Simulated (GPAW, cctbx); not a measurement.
## Bonding in Mn3ZnC as X-rays see it

Question: by how much does bonding change the X-ray structure factors of Mn3ZnC, how firmly does DFT give the change, and what does a routine refinement make of it?

The structure was built from the perovskite structure type, with a starting volume within about 10 % of a database entry's, and then relaxed; it need not be the stable form. All numbers below are calculated.

**1. Relax the structure**

The density hangs on the geometry, so cell and atoms are relaxed first, with the symmetry held. The cutoff is set higher than for the density because stress converges slowly with plane waves.

Settings: GPAW 26.7.0, PBE, 670 eV, 5×5×5 k-points, Fermi–Dirac width 0.1 eV, spin-polarised, BFGS to 0.03 eV/Å.

```text
cell
1.0
     3.884737870    0.000000000    0.000000000
     0.000000000    3.884737870    0.000000000
     0.000000000    0.000000000    3.884737870
Zn C Mn
1 1 3
Direct
0.000000000 0.000000000 0.000000000
0.500000000 0.500000000 0.500000000
0.000000000 0.500000000 0.500000000
0.500000000 0.000000000 0.500000000
0.500000000 0.500000000 0.000000000
```

```console
$ OMP_NUM_THREADS=1 mpirun -n 4 gpaw python run.py > gpaw.log
```

```text
BFGS:    0      -39.597030        0.160150
BFGS:    1      -39.598068        0.143665
BFGS:    2      -39.602470        0.008030
cell  3.8675 3.8675 3.8675  90.00 90.00 90.00
volume 57.849 A^3, largest force 0.000 eV/A, largest stress 0.11 GPa
```

After 2 steps the volume has changed by -1.3 % and the energy by -0.005 eV; the largest stress left is 0.11 GPa. It took 44 s on 4 cores of Arm Neoverse V1 (shared host), peak memory 0.92 GiB.

Relaxed structure: Pm-3m (no. 221), a = 3.8675 Å, b = 3.8675 Å, c = 3.8675 Å, α = 90.00°, β = 90.00°, γ = 90.00°.

| atom | mult. | x | y | z |
| --- | --- | --- | --- | --- |
| Zn1 | 1 | 0 | 0 | 0 |
| Mn1 | 3 | 0 | 1/2 | 1/2 |
| C1 | 1 | 1/2 | 1/2 | 1/2 |

**2. Density and charge transfer**

X-rays see the whole electron density, so the PAW density is rebuilt with its core regions. Subtracting spherical free atoms from the same code cancels the cores and leaves the deformation density Δρ, the part due to bonding.

Settings: PBE, 550 eV, 6×6×6 k-points, Fermi–Dirac width 0.1 eV, spin-polarised; primitive cell of 5 atoms.

```console
$ OMP_NUM_THREADS=1 mpirun -n 4 gpaw python run.py > gpaw.log
```

```text
|iter:   1|       0s |  -41.580302 | +0.54 |       | +12.0181|
|iter:   2|       2s |  -40.592604 | -1.39 | -1.02 | +11.8793|
|iter:   3|       3s |  -39.773064 | -1.01 | -1.06 | +10.0455|
...
|iter:  11|      18s |  -39.529564c| -6.03 | -3.73 |  +6.6507|
|iter:  12|      20s |  -39.529539c| -6.66 | -4.21c|  +6.6499|
|iter:  13|      21s |  -39.529536c| -7.64c| -4.76c|  +6.6498|
```

```text
grid (42, 42, 42)  electrons 111.000  moved by bonding 0.644 e
deformation density beyond 0.5 A of the nuclei: max 0.109, min -0.085 e/A^3
atom        x       y       z   Voronoi charge  moment
Zn1    0.0000  0.0000  0.0000      0.275      -0.09
Mn2    0.0000  0.5000  0.5000      0.050       2.24
Mn3    0.5000  0.0000  0.5000      0.050       2.24
Mn4    0.5000  0.5000  0.0000      0.050       2.24
C 5    0.5000  0.5000  0.5000     -0.424      -0.10
mean inner potential of superposed free atoms 24.714 V
total magnetic moment 6.650 muB
```

Deformation density in a plane through the shortest contact of the Mn atom at the origin, in 0.01 e/Å³ (clipped at ±99); x from -1.6 to 3.5 Å, y from 2.4 down to -2.4 Å:

```text
  1   0  -4  -7   .   .  -8  -6  -1   1   1   1   0  -2  -7  -8
  0   0  -1  -4  -7  -7  -5  -2   0   0   0   0   0   0  -3  -6
  0   1   1   0  -1  -1   0   1   1   0   0   0   0   1   0   0
  2   1   1   0   0   0   0   1   1   2   3   3   2   1   0   0
  7   5   1  -2  -3  -2  -3   0   4   6   8   7   5   2  -1  -3
  6   8   3  -2   0   .  -1   0   7   7   .   6   8   6  -2   0
  .  11   5  -3   .   . -10   2  10   .   .   .   9   8   0   .
  6   8   3  -2   0   .  -1   0   7   7   .   6   8   6  -2   0
  7   5   1  -2  -3  -2  -3   0   4   6   8   7   5   2  -1  -3
  2   1   1   0   0   0   0   1   1   2   3   3   2   1   0   0
  0   1   1   0  -1  -1   0   1   1   0   0   0   0   1   0   0
  0   0  -1  -4  -7  -7  -5  -2   0   0   0   0   0   0  -3  -6
  1   0  -4  -7   .   .  -8  -6  -1   1   1   1   0  -2  -7  -8
```

Atoms in or within 0.15 Å of the plane: Mn (0.0, 0.0), C (1.9, 0.0) Å. Dots mark points within about 0.45 Å of a nucleus; large values next to them are atomic features.

C gains most (-0.42 e) and Zn loses most (+0.28 e); C is the most electronegative element, but the order of the others doesn't follow electronegativity. Such charges fall far short of formal ones, since overlapping free atoms already put density on their neighbours. Along the shortest contact from the Mn atom at the map's origin, Mn–C at 1.93 Å, Δρ is +0.06 e/Å³ at the midpoint and highest, +0.11, 1.20 Å from Mn (points within 0.5 Å of a nucleus left out): little sits at the middle, as in a polar contact, whose build-up shifts to the more electronegative atom. At the midpoints of other shortest contacts it is 0.00 (Zn–Mn, 2.73 Å), +0.01 (Mn–Mn, 2.73 Å) and +0.01 (Zn–C, 3.35 Å) e/Å³. Point values carry grid noise of about 0.01 e/Å³. The cell's moment is 6.65 μB; the largest inside an atomic sphere is 2.24 μB. The run needed 13 iterations, 31 s.

**3. From the density to structure factors**

The Fourier components of Δρ, added to those of the free atoms, give the static X-ray structure factors; the Mott–Bethe relation turns them into the Fourier components V of the potential that fast electrons feel.

```text
static structure factors of the conventional cell: F in electrons, V (Mott-Bethe) in volts
   h  k  l      d  |F| table  |F| free   |F| DFT   change   |V| free  |V| DFT  change %
   0  1  0  3.8675     0.719     0.735     0.253   -0.482     2.056    1.484    -27.8
   0  1  1  2.7347     9.104     9.118     9.210    0.091     1.115    1.061     -4.9
   1  1  1  2.2329    74.824    74.425    74.074   -0.351     9.708    9.847      1.4
   0  2  0  1.9337    76.322    75.920    75.864   -0.056    10.394   10.410      0.2
   0  2  1  1.7296     2.391     2.317     2.248   -0.069     0.786    0.770     -2.1
   1  2  1  1.5789     7.227     7.159     7.165    0.006     0.759    0.757     -0.2
   0  2  2  1.3674    62.365    62.194    62.189   -0.005     7.230    7.231      0.0
   1  2  2  1.2892     2.462     2.388     2.409    0.022     0.446    0.449      0.6
   0  3  0  1.2892     2.462     2.388     2.481    0.093     0.446    0.458      2.8
   0  3  1  1.2230     6.241     6.191     6.145   -0.046     0.570    0.575      1.0
   1  3  1  1.1661    51.709    51.645    51.683    0.038     5.102    5.098     -0.1
   2  2  2  1.1165    53.508    53.488    53.462   -0.026     5.680    5.683      0.0
   0  3  2  1.0727     2.197     2.146     2.240    0.094     0.287    0.295      3.0
   1  3  2  1.0336     5.543     5.506     5.515    0.009     0.465    0.464     -0.2
```

The largest X-ray change is -0.48 e on 010, 65.6 % of |F|. For electrons V goes as (Z − F)/g², and among components above 0.1 V the largest relative change is this: |V| of 010 moves by -27.8 % (2.06 to 1.48 V) against -65.6 % in |F|. The tabulated Hartree–Fock atoms differ from the free DFT atoms by up to 0.40 e, so the choice of reference atom matters too.

**4. Which functional?**

The same geometry is run with other functionals, to see whether the bonding signal is larger than the spread between approximations. Free atoms are LDA for LDA and PBE otherwise. Any other changed setting is in the row's label.

```csv
run,ΔF 010 (e),ΔF 111 (e),ΔF 030 (e),q(C) (e),moved (e),time
PBE,-0.482,-0.351,+0.093,-0.424,0.644,31 s
LDA,-0.483,-0.350,+0.088,-0.416,0.637,30 s
RPBE,-0.483,-0.340,+0.098,-0.427,0.662,30 s
```

At the base's settings ΔF(010) spans -0.483 to -0.482 e, a spread of 0 % of the PBE value; over the three listed reflections the spread is at most 11 %, so sign and size hold across the functionals. Times are from shared hosts.

**5. What a spherical-atom refinement makes of it**

Routine crystallography fits spherical atoms. To see the bias, intensities are simulated from tabulated atoms plus the DFT change ΔF, so that bonding alone can misfit (1934 reflections of the full sphere, merged to the counts below, to 0.5 Å, 0.5 % proportional noise plus counting noise, assumed isotropic U as listed, Δρ smeared by the mean U) and refined with cctbx over different ranges.

```csv
range,data,R1,GooF,U Zn1 (true 0.0051),U Mn1 (true 0.0055),U C1 (true 0.008),largest shift (Å),"Δρ max, min (e/Å³)"
all data,74,0.0027,1.65,0.0051,0.0055,0.0081,0.0000,"0.15, -0.17"
"low resolution, d > 0.84",22,0.0022,2.64,0.0051,0.0056,0.0082,0.0000,"0.11, -0.08"
"high order, d < 0.75",46,0.0029,0.81,0.0050,0.0055,0.0080,0.0000,"0.07, -0.07"
"occupancies free, d > 0.7",33,0.0029,1.82,0.0050,0.0057,0.0092,0.0000,"0.11, -0.10"
```

With all data GooF is 1.65, so the misfit of spherical atoms stands above the noise; the top residual peak lies 0.76 Å from C and 1.18 Å from Mn. No U is off by more than 3 s.u. at low resolution. Symmetry fixes every coordinate, so the shifts are zero by construction. With Zn1 held at 1 and the scale free, the other occupancies refine to Mn1 1.004(0.002) and C1 1.032(0.013), within three s.u. of full.

**6. Answer**

Bonding moves 0.64 e in the primitive cell of Mn3ZnC and changes the structure factors of the conventional cell in the table above by at most 0.48 e (010, 65.6 %), and among reflections above 2 % of the strongest by up to 4.4 % (032). The shortest bond, Mn–C, has Δρ = +0.06 e/Å³ at its midpoint, low for a shared bond; with the charge transfer this is a polar contact. At the base's settings ΔF(010) spans -0.483 to -0.482 e, a spread of 0 % of the PBE value; over the three listed reflections the spread is at most 11 %, so sign and size hold across the functionals. With all data GooF is 1.65, so the misfit of spherical atoms stands above the noise. Limits: static density, frozen cores, no spin–orbit coupling; a ferromagnetic start is the only order tried, and the real ground state may be antiferromagnetic or insulating.

[Outputs are excerpts: Python notices, other lines and further rows are left out; steps that failed or that the build refused (PBEsol, TPSS) are not shown.]

[Logs are printed without paths, hosts, clocks, repeated set-up lines and the standing remarks that a program may print on its own settings, such as how far it seeks lower states.]
